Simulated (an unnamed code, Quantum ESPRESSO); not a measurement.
# 1T-IrO2, 1 layer in an electric field, part 4 of 5

How does 1T-IrO2, 1 layer respond to a gate-like field without added charge?

Quantum ESPRESSO 7.5; plane-wave DFT, PBE, GBRV ultrasoft pseudopotentials; geometry and cross-check by the unnamed code with PAW datasets.

So far. Step 6 (SCF with pw.x: field 0.1 V/Å): The dipole goes from 0.0000 to 0.0139 e Å, 0.1387 e Å per V/Å. Step 7 (Potential by pp.x): The slope in the vacuum is 0.100 eV/Å for an applied 0.10 V/Å, as it should be.

## Step 8: Self-consistent run: field 0.2 V/Å

Contents of f2.in:

```
&control
  prefix = 'f2'
  outdir = './out'
  pseudo_dir = './pseudo'
  calculation = 'scf'
  tprnfor = .true.
  tefield = .true.
  dipfield = .true.
/
&system
  ibrav = 0
  nat = 3
  ntyp = 2
  ecutwfc = 40
  ecutrho = 200
  occupations = 'smearing'
  smearing = 'fd'
  degauss = 0.004
  edir = 3
  emaxpos = 0.97
  eopreg = 0.04
  eamp = 0.00388938
/
&electrons
  conv_thr = 1e-09
  mixing_beta = 0.4
  electron_maxstep = 120
  mixing_mode = 'plain'
  startingpot = 'file'
/
ATOMIC_SPECIES
  O   15.9990  o_pbe_v1.2.uspp.F.UPF
  Ir  192.2170  ir_pbe_v1.2.uspp.F.UPF
CELL_PARAMETERS angstrom
  3.14718160227111 0.00000000000000 -0.00000000000000
  -1.57359080113556 2.72553921788980 -0.00000000000000
  -0.00000000000000 -0.00000000000000 19.16083672240000
ATOMIC_POSITIONS crystal
  O   0.666666666667 0.333333333333 0.453417389723
  Ir  -0.000000000000 -0.000000000000 0.500000016795
  O   0.333333333333 0.666666666667 0.546582593483
K_POINTS automatic
  12 12 1 0 0 0
```

Run with:

```
> cp -r out/f0.save out/f2.save
> OMP_NUM_THREADS=1 mpirun -n 4 pw.x -nk 4 -in f2.in > f2.out
```

What it wrote:

```text
[banner, memory and clock lines left out]
Program PWSCF v.7.5 starts
[...]
number of electrons       =        27.00
     number of Kohn-Sham states=           18
     kinetic-energy cutoff     =      40.0000  Ry
     charge density cutoff     =     200.0000  Ry
[...]
number of k points=    74  Fermi-Dirac smearing, width (Ry)=  0.0040
[...]
Dense  grid:    53149 G-vectors     FFT dimensions: (  27,  27, 180)
[...]
The initial density is read from file :
[...]
negative rho (up, down):  3.146E-01 0.000E+00
[...]
Starting wfcs are   20 randomized atomic wfcs
[...]
negative rho (up, down):  3.146E-01 0.000E+00
[...]
estimated scf accuracy    <       0.00837068 Ry
[...]
negative rho (up, down):  3.146E-01 0.000E+00
[...]
estimated scf accuracy    <       0.04957252 Ry
[...]
negative rho (up, down):  3.146E-01 0.000E+00
[...]
estimated scf accuracy    <       0.00002508 Ry
[...]
negative rho (up, down):  3.146E-01 0.000E+00
[...]
estimated scf accuracy    <       0.00000705 Ry
[...]
negative rho (up, down):  3.146E-01 0.000E+00
[...]
estimated scf accuracy    <       0.00000069 Ry
[...]
negative rho (up, down):  3.146E-01 0.000E+00
[...]
estimated scf accuracy    <       0.00000006 Ry
[...]
negative rho (up, down):  3.146E-01 0.000E+00
[...]
estimated scf accuracy    <          4.3E-09 Ry
[...]
negative rho (up, down):  3.146E-01 0.000E+00
[...]
Computed dipole along edir(3) :
        Dipole                0.0525 Ry au,          0.1333 Debye
        Dipole field          0.0006 Ry au,
        E field amplitude [Ha a.u.]:  3.8894E-03
        Potential amp.        0.2291 Ry
        Total length         34.7604 bohr
[...]
the Fermi energy is    -2.4551 ev
!    total energy              =    -246.20777520 Ry
     estimated scf accuracy    <          5.0E-10 Ry
     smearing contrib. (-TS)   =      -0.00213719 Ry
     internal energy E=F+TS    =    -246.20563800 Ry
[...]
one-electron contribution =   -1386.05273350 Ry
     hartree contribution      =     696.19149526 Ry
     xc contribution           =     -64.76562283 Ry
     ewald contribution        =     508.42159990 Ry
     electric field correction =      -0.00037684 Ry
     convergence has been achieved in   8 iterations
     negative rho (up, down):  3.146E-01 0.000E+00
[...]
Total force =     0.007416     Total SCF correction =     0.000170
[...]
```

Read from the output:

* free energy: -3349.8274 eV
* energy at zero smearing: -3349.8129 eV
* Fermi energy: -2.455 eV
* dipole along the normal: 0.02775 e·Å

The dipole goes from 0.0000 to 0.0278 e Å, 0.1387 e Å per V/Å.

## Step 9: Electrostatic potential

Contents of f2.pot.in:

```
&inputpp
  prefix = 'f2'
  outdir = './out'
  filplot = 'f2.pot.dat'
  plot_num = 11
/
```

Run with:

```
> OMP_NUM_THREADS=1 mpirun -n 4 pp.x -in f2.pot.in > f2.pot.out
```

This step gave:

* slope of the potential above: 0.2000 eV/Å
* upper vacuum line continued to the top atoms, over the Fermi level: 6.234 eV
* slope of the potential below: 0.2000 eV/Å
* lower vacuum line continued to the bottom atoms, over the Fermi level: 6.462 eV

The slope in the vacuum is 0.200 eV/Å for an applied 0.20 V/Å, as it should be.

## Step 10: Band structure: field 0.2 V/Å

Contents of f2.bands.in:

```
&control
  prefix = 'f2.bands'
  outdir = './out'
  pseudo_dir = './pseudo'
  calculation = 'bands'
  tefield = .true.
  dipfield = .true.
/
&system
  ibrav = 0
  nat = 3
  ntyp = 2
  ecutwfc = 40
  ecutrho = 200
  occupations = 'smearing'
  smearing = 'fd'
  degauss = 0.004
  edir = 3
  emaxpos = 0.97
  eopreg = 0.04
  eamp = 0.00388938
  nbnd = 19
/
&electrons
  conv_thr = 1e-07
  mixing_beta = 0.4
  electron_maxstep = 120
  mixing_mode = 'local-TF'
/
ATOMIC_SPECIES
  O   15.9990  o_pbe_v1.2.uspp.F.UPF
  Ir  192.2170  ir_pbe_v1.2.uspp.F.UPF
CELL_PARAMETERS angstrom
  3.14718160227111 0.00000000000000 -0.00000000000000
  -1.57359080113556 2.72553921788980 -0.00000000000000
  -0.00000000000000 -0.00000000000000 19.16083672240000
ATOMIC_POSITIONS crystal
  O   0.666666666667 0.333333333333 0.453417389723
  Ir  -0.000000000000 -0.000000000000 0.500000016795
  O   0.333333333333 0.666666666667 0.546582593483
K_POINTS crystal_b
4
  0.0000000000 0.0000000000 0.0000000000 14
  0.5000000000 0.0000000000 0.0000000000 14
  0.3333333333 0.3333333333 0.0000000000 14
  0.0000000000 0.0000000000 0.0000000000 1
```

Run with:

```
> cp -r out/f2.save out/f2.bands.save
> cp out/f2.xml out/f2.bands.xml
> OMP_NUM_THREADS=1 mpirun -n 4 pw.x -nk 4 -in f2.bands.in > f2.bands.out
```

What it wrote:

```text
[banner, memory and clock lines left out]
Program PWSCF v.7.5 starts
[citation notice left out]

[...]
bravais-lattice index     =            0
     lattice parameter (alat)  =       5.9473  a.u.
     unit-cell volume          =    1109.1373 (a.u.)^3
     number of atoms/cell      =            3
     number of atomic types    =            2
     number of electrons       =        27.00
     number of Kohn-Sham states=           19
     kinetic-energy cutoff     =      40.0000  Ry
     charge density cutoff     =     200.0000  Ry
     Exchange-correlation= SLA  PW   PBE  PBE
                           (   1   4   3   4   0   0   0)

[...]
PseudoPot. # 1 for O  read from file:
     ./pseudo/o_pbe_v1.2.uspp.F.UPF
     Pseudo is Ultrasoft + core correction, Zval =  6.0
     Generated by new atomic code, or converted to UPF format
     Using radial grid of  737 points,  5 beta functions with:
                l(1) =   0
                l(2) =   0
                l(3) =   1
                l(4) =   1
                l(5) =   2
     Q(r) pseudized with  8 coefficients,  rinner =    0.900   0.900   0.900
                                                       0.900   0.900

     PseudoPot. # 2 for Ir read from file:
     ./pseudo/ir_pbe_v1.2.uspp.F.UPF
     Pseudo is Ultrasoft + core correction, Zval = 15.0
     Generated by new atomic code, or converted to UPF format
     Using radial grid of  983 points,  7 beta functions with:
                l(1) =   0
                l(2) =   0
                l(3) =   1
                l(4) =   1
                l(5) =   1
                l(6) =   2
                l(7) =   2
     Q(r) pseudized with  8 coefficients,  rinner =    1.400   1.400   1.400
                                                       1.400   1.400

     atomic species   valence    mass     pseudopotential
     O                 6.00    15.99900     O ( 1.00)
     Ir               15.00   192.21700     Ir( 1.00)

     No symmetry found

[...]
number of k points=    43  Fermi-Dirac smearing, width (Ry)=  0.0040
[...]
Dense  grid:    53149 G-vectors     FFT dimensions: (  27,  27, 180)

     Smooth grid:    37735 G-vectors     FFT dimensions: (  24,  24, 150)

     The potential is recalculated from file :
     ./out/f2.bands.save/charge-density

     negative rho (up, down):  3.146E-01 0.000E+00

     Adding external electric field

     Computed dipole along edir(3) :
        Dipole                0.0525 Ry au,          0.1333 Debye
        Dipole field          0.0006 Ry au,

        E field amplitude [Ha a.u.]:  3.8894E-03
        Potential amp.        0.2291 Ry
        Total length         34.7604 bohr

     Starting wfcs are   20 randomized atomic wfcs

     Band Structure Calculation
     Davidson diagonalization with overlap

     ethr =  3.70E-10,  avg # of iterations = 42.3

     End of band structure calculation

          k = 0.0000 0.0000 0.0000 (  4675 PWs)   bands (ev):

   -52.0456 -52.0456 -51.8254 -22.8132 -20.4952 -10.2631 -10.2631  -8.8868
    -5.4361  -5.3594  -5.3594  -4.3883  -4.3883  -1.9540   1.9177   1.9177
     2.1671   2.7867   3.4527

          k = 0.0357 0.0206 0.0000 (  4679 PWs)   bands (ev):

   -52.0476 -52.0461 -51.8251 -22.7966 -20.5077 -10.2458 -10.2457  -8.8722
    -5.5165  -5.4414  -5.4099  -4.3043  -4.2906  -1.9460   1.8484   1.9011
     2.2077   2.8164   3.4885

[...]
```

Band numbers count within the set of bands kept for display. The electronic bands at the labelled points (eV, zero at the Fermi level; # counts the bands kept):

```tsv
point	#5	#6	#7	#8	#9	#10	#11	#12
Γ	-2.90	-2.90	-1.93	-1.93	0.50	4.37	4.37	4.62
halfway	-4.15	-2.68	-0.83	-0.75	0.22	2.78	3.90	6.21
M	-4.21	-2.86	-1.32	-1.06	-0.55	2.63	3.94	9.26
halfway	-4.31	-3.14	-1.50	-0.67	-0.06	2.67	3.44	9.73
K	-4.26	-3.53	-1.73	-0.05	-0.04	2.90	2.90	10.36
halfway	-4.72	-2.47	-1.07	-0.20	-0.07	2.78	3.47	6.67
Γ	-2.90	-2.90	-1.93	-1.93	0.50	4.37	4.37	4.62
```

Upper empty bands that drop with the field can be states of the vacuum, held by the sawtooth; they depend on the cell's width.

## Step 11: SCF with pw.x: field 0.4 V/Å

f3.in, as its differences from the input of step 8:

```diff
@@ -1,3 +1,3 @@
 &control
-  prefix = 'f2'
+  prefix = 'f3'
   outdir = './out'
@@ -21,3 +21,3 @@
   eopreg = 0.04
-  eamp = 0.00388938
+  eamp = 0.00777876
 /
```

Run with:

```
> cp -r out/f0.save out/f3.save
> OMP_NUM_THREADS=1 mpirun -n 4 pw.x -nk 4 -in f3.in > f3.out
```

What it wrote:

```text
[banner, memory and clock lines left out]
Program PWSCF v.7.5 starts
[...]
number of electrons       =        27.00
     number of Kohn-Sham states=           18
     kinetic-energy cutoff     =      40.0000  Ry
     charge density cutoff     =     200.0000  Ry
[...]
number of k points=    74  Fermi-Dirac smearing, width (Ry)=  0.0040
[...]
Dense  grid:    53149 G-vectors     FFT dimensions: (  27,  27, 180)
[...]
The initial density is read from file :
[...]
negative rho (up, down):  3.146E-01 0.000E+00
[...]
Starting wfcs are   20 randomized atomic wfcs
[...]
negative rho (up, down):  3.147E-01 0.000E+00
[...]
estimated scf accuracy    <       0.03342161 Ry
[...]
negative rho (up, down):  3.148E-01 0.000E+00
[...]
estimated scf accuracy    <       0.19267161 Ry
[...]
negative rho (up, down):  3.146E-01 0.000E+00
[...]
estimated scf accuracy    <       0.00033230 Ry
[...]
negative rho (up, down):  3.146E-01 0.000E+00
[...]
estimated scf accuracy    <       0.00002018 Ry
[...]
negative rho (up, down):  3.146E-01 0.000E+00
[...]
estimated scf accuracy    <       0.00000223 Ry
[...]
negative rho (up, down):  3.146E-01 0.000E+00
[...]
estimated scf accuracy    <       0.00000024 Ry
[...]
negative rho (up, down):  3.146E-01 0.000E+00
[...]
estimated scf accuracy    <       0.00000003 Ry
[...]
negative rho (up, down):  3.146E-01 0.000E+00
[...]
estimated scf accuracy    <          3.0E-09 Ry
[...]
negative rho (up, down):  3.146E-01 0.000E+00
[...]
Computed dipole along edir(3) :
        Dipole                0.1048 Ry au,          0.2664 Debye
        Dipole field          0.0012 Ry au,
        E field amplitude [Ha a.u.]:  7.7788E-03
        Potential amp.        0.4582 Ry
        Total length         34.7604 bohr
[...]
the Fermi energy is    -2.4254 ev
!    total energy              =    -246.20838678 Ry
     estimated scf accuracy    <          4.6E-10 Ry
     smearing contrib. (-TS)   =      -0.00213678 Ry
     internal energy E=F+TS    =    -246.20625000 Ry
[...]
one-electron contribution =   -1386.04717128 Ry
     hartree contribution      =     696.18624935 Ry
     xc contribution           =     -64.76542181 Ry
     ewald contribution        =     508.42159990 Ry
     electric field correction =      -0.00150615 Ry
     convergence has been achieved in   9 iterations
     negative rho (up, down):  3.146E-01 0.000E+00
[...]
Total force =     0.011278     Total SCF correction =     0.000121
[...]
```

Numbers from this step:

| Property | Result |
| --- | --- |
| free energy | -3349.8358 eV |
| energy at zero smearing | -3349.8212 eV |
| Fermi energy | -2.425 eV |
| dipole along the normal | 0.05546 e·Å |

The dipole goes from 0.0000 to 0.0555 e Å, 0.1386 e Å per V/Å.

## Step 12: Potential by pp.x

Contents of f3.pot.in:

```
&inputpp
  prefix = 'f3'
  outdir = './out'
  filplot = 'f3.pot.dat'
  plot_num = 11
/
```

Run with:

```
> OMP_NUM_THREADS=1 mpirun -n 4 pp.x -in f3.pot.in > f3.pot.out
```

This step gave:

```
slope of the potential above                                          : 0.4000 eV/Å
upper vacuum line continued to the top atoms, over the Fermi level    : 6.124 eV
slope of the potential below                                          : 0.4000 eV/Å
lower vacuum line continued to the bottom atoms, over the Fermi level : 6.580 eV
```

The slope in the vacuum is 0.400 eV/Å for an applied 0.40 V/Å, as it should be.

Each curve counts from the Fermi level of its own run.

The runs together. Potential energy against z:

```tsv
z (Å)	potential at 0 V/Å (eV)	potential at 0.1 V/Å (eV)	potential at 0.2 V/Å (eV)	potential at 0.4 V/Å (eV)
0	6.35	5.94	5.54	4.73
1	6.35	5.64	4.92	3.50
2	6.35	5.74	5.12	3.90
3	6.35	5.84	5.32	4.30
4	6.35	5.94	5.52	4.70
5	6.35	6.04	5.72	5.10
6	6.35	6.13	5.92	5.50
7	6.29	6.18	6.06	5.84
8	4.18	4.15	4.12	4.06
9	-14.1	-14.1	-14.1	-14.1
10	-16.4	-16.4	-16.4	-16.4
11	2.25	2.27	2.29	2.34
12	6.25	6.35	6.45	6.65
13	6.34	6.54	6.74	7.13
14	6.35	6.64	6.94	7.53
15	6.35	6.74	7.14	7.93
16	6.35	6.84	7.34	8.33
17	6.35	6.94	7.54	8.73
18	6.35	7.04	7.74	9.13
19	6.35	6.27	6.19	6.03
```

## Step 13: Bands along a path: field 0.4 V/Å

f3.bands.in, as its differences from the input of step 10:

```diff
@@ -1,3 +1,3 @@
 &control
-  prefix = 'f2.bands'
+  prefix = 'f3.bands'
   outdir = './out'
@@ -20,3 +20,3 @@
   eopreg = 0.04
-  eamp = 0.00388938
+  eamp = 0.00777876
   nbnd = 19
```

Run with:

```
> cp -r out/f3.save out/f3.bands.save
> cp out/f3.xml out/f3.bands.xml
> OMP_NUM_THREADS=1 mpirun -n 4 pw.x -nk 4 -in f3.bands.in > f3.bands.out
```

What it wrote:

```text
[banner, memory and clock lines left out]
Program PWSCF v.7.5 starts
[citation notice left out]

[...]
bravais-lattice index     =            0
     lattice parameter (alat)  =       5.9473  a.u.
     unit-cell volume          =    1109.1373 (a.u.)^3
     number of atoms/cell      =            3
     number of atomic types    =            2
     number of electrons       =        27.00
     number of Kohn-Sham states=           19
     kinetic-energy cutoff     =      40.0000  Ry
     charge density cutoff     =     200.0000  Ry
     Exchange-correlation= SLA  PW   PBE  PBE
                           (   1   4   3   4   0   0   0)

[...]
PseudoPot. # 1 for O  read from file:
     ./pseudo/o_pbe_v1.2.uspp.F.UPF
     Pseudo is Ultrasoft + core correction, Zval =  6.0
     Generated by new atomic code, or converted to UPF format
     Using radial grid of  737 points,  5 beta functions with:
                l(1) =   0
                l(2) =   0
                l(3) =   1
                l(4) =   1
                l(5) =   2
     Q(r) pseudized with  8 coefficients,  rinner =    0.900   0.900   0.900
                                                       0.900   0.900

     PseudoPot. # 2 for Ir read from file:
     ./pseudo/ir_pbe_v1.2.uspp.F.UPF
     Pseudo is Ultrasoft + core correction, Zval = 15.0
     Generated by new atomic code, or converted to UPF format
     Using radial grid of  983 points,  7 beta functions with:
                l(1) =   0
                l(2) =   0
                l(3) =   1
                l(4) =   1
                l(5) =   1
                l(6) =   2
                l(7) =   2
     Q(r) pseudized with  8 coefficients,  rinner =    1.400   1.400   1.400
                                                       1.400   1.400

     atomic species   valence    mass     pseudopotential
     O                 6.00    15.99900     O ( 1.00)
     Ir               15.00   192.21700     Ir( 1.00)

     No symmetry found

[...]
number of k points=    43  Fermi-Dirac smearing, width (Ry)=  0.0040
[...]
Dense  grid:    53149 G-vectors     FFT dimensions: (  27,  27, 180)

     Smooth grid:    37735 G-vectors     FFT dimensions: (  24,  24, 150)

     The potential is recalculated from file :
     ./out/f3.bands.save/charge-density

     negative rho (up, down):  3.146E-01 0.000E+00

     Adding external electric field

     Computed dipole along edir(3) :
        Dipole                0.1048 Ry au,          0.2664 Debye
        Dipole field          0.0012 Ry au,

        E field amplitude [Ha a.u.]:  7.7788E-03
        Potential amp.        0.4582 Ry
        Total length         34.7604 bohr

     Starting wfcs are   20 randomized atomic wfcs

     Band Structure Calculation
     Davidson diagonalization with overlap

     ethr =  3.70E-10,  avg # of iterations = 46.4

     End of band structure calculation

          k = 0.0000 0.0000 0.0000 (  4675 PWs)   bands (ev):

   -52.0157 -52.0157 -51.7955 -22.7841 -20.4656 -10.2336 -10.2336  -8.8578
    -5.4067  -5.3300  -5.3300  -4.3584  -4.3584  -1.9243   1.6848   1.9473
     1.9473   2.2308   3.2359

          k = 0.0357 0.0206 0.0000 (  4679 PWs)   bands (ev):

   -52.0177 -52.0161 -51.7952 -22.7675 -20.4782 -10.2162 -10.2162  -8.8433
    -5.4870  -5.4120  -5.3805  -4.2744  -4.2608  -1.9163   1.7083   1.8821
     1.9307   2.2708   3.2713

[...]
```

Band numbers count within the set of bands kept for display. Electronic bands along the path, in eV, zero at the Fermi level; # counts the bands kept:

```tsv
point	#5	#6	#7	#8	#9	#10	#11	#12
Γ	-2.90	-2.90	-1.93	-1.93	0.50	4.11	4.37	4.37
halfway	-4.15	-2.68	-0.83	-0.75	0.22	2.78	3.90	5.40
M	-4.21	-2.86	-1.32	-1.06	-0.55	2.63	3.94	9.03
halfway	-4.31	-3.14	-1.50	-0.67	-0.06	2.67	3.44	9.45
K	-4.25	-3.53	-1.73	-0.06	-0.04	2.90	2.90	10.24
halfway	-4.72	-2.47	-1.07	-0.20	-0.07	2.78	3.47	5.82
Γ	-2.90	-2.90	-1.93	-1.93	0.50	4.11	4.37	4.37
```

Upper empty bands that drop with the field can be states of the vacuum, held by the sawtooth; they depend on the cell's width.

## Step 14: Valence density

The density shows how far the electrons spill into the vacuum.

Contents of f0.rho.in:

```
&inputpp
  prefix = 'f0'
  outdir = './out'
  filplot = 'f0.rho.dat'
  plot_num = 0
/
```

Run with:

```
> OMP_NUM_THREADS=1 mpirun -n 4 pp.x -in f0.rho.in > f0.rho.out
```

What it wrote:

```text
[banner, memory and clock lines left out]
Program POST-PROC v.7.5 starts

          URL

     ./out/f0.save/

     IMPORTANT: XC functional enforced from input :
     Exchange-correlation= PBE
                           (   1   4   3   4   0   0   0)
     Any further DFT definition will be discarded
     Please, verify this is what you really want

     negative rho (up, down):  3.146E-01 0.000E+00

     Adding external electric field

     Computed dipole along edir(3) :
        Dipole                0.0000 Ry au,          0.0001 Debye
        Dipole field          0.0000 Ry au,

        Potential amp.       -0.0000 Ry
        Total length         34.7604 bohr

     Calling punch_plot, plot_num =   0
     Writing data to file  f0.rho.dat
     Message from routine chdens:
     namelist plot not found or invalid, exiting
```

Read from the output:

| Property | Result |
| --- | --- |
| electrons by integration | 27.00 e |

Mean over planes. The valence density, planar mean by z:

```tsv
z (Å)	valence density, planar mean (e/Å³)
6.0	1.1e-4
6.5	6.4e-4
7.0	0.00391
7.5	0.0255
8.0	0.175
8.5	0.810
9.0	1.22
9.5	1.29
10.0	1.39
10.5	0.972
11.0	0.320
11.5	0.0465
12.0	0.00710
12.5	0.00116
13.0	2.0e-4
13.5	3.6e-5
```

Valence density in the ca plane at fractional y = 0.333, with atoms of O within 0.2 Å of it. It is the smooth field of the valence electrons, not physical close to the nuclei.

Values in e/Å³, 5 rows by 16 columns, each cell a mean:
```
0.0 0.0 0.0 0.0 0.0 0.0 0.1 1.4 0.7 0.2 0.0 0.0 0.0 0.0 0.0 0.0
0.0 0.0 0.0 0.0 0.0 0.0 0.2 4.7 1.7 0.1 0.0 0.0 0.0 0.0 0.0 0.0
0.0 0.0 0.0 0.0 0.0 0.0 0.1 1.4 0.7 0.2 0.0 0.0 0.0 0.0 0.0 0.0
0.0 0.0 0.0 0.0 0.0 0.0 0.0 0.2 0.7 0.5 0.1 0.0 0.0 0.0 0.0 0.0
0.0 0.0 0.0 0.0 0.0 0.0 0.0 0.2 0.7 0.5 0.1 0.0 0.0 0.0 0.0 0.0
```
Columns run along c (16.0 Å, from fractional 0.06 to 0.89 of the cell), rows up along a (3.1 Å). Atoms in or near the plane, at fractional coordinates: O at (0.45, 0.67).

The density integrates to 27.000 electrons, as the 27 of the input ask.

## Step 15: Density by pp.x

Contents of f2.rho.in:

```
&inputpp
  prefix = 'f2'
  outdir = './out'
  filplot = 'f2.rho.dat'
  plot_num = 0
/
```

Run with:

```
> OMP_NUM_THREADS=1 mpirun -n 4 pp.x -in f2.rho.in > f2.rho.out
```

(Part 4 of 5 ends here.)

[Logs are printed without paths, hosts, clocks, repeated set-up lines and the standing remarks that a program may print on its own settings, such as how far it seeks lower states.]

[Hosts, paths, dates, database ids (printed as entryN), source tags and the programs' standing remarks are cut or masked in the printed files.]

[Maps of the electrostatic potential energy from the unnamed code leave out the sawtooth potential of an applied field or a dipole correction, so their vacuum need not be flat; planar profiles and work functions include it.]
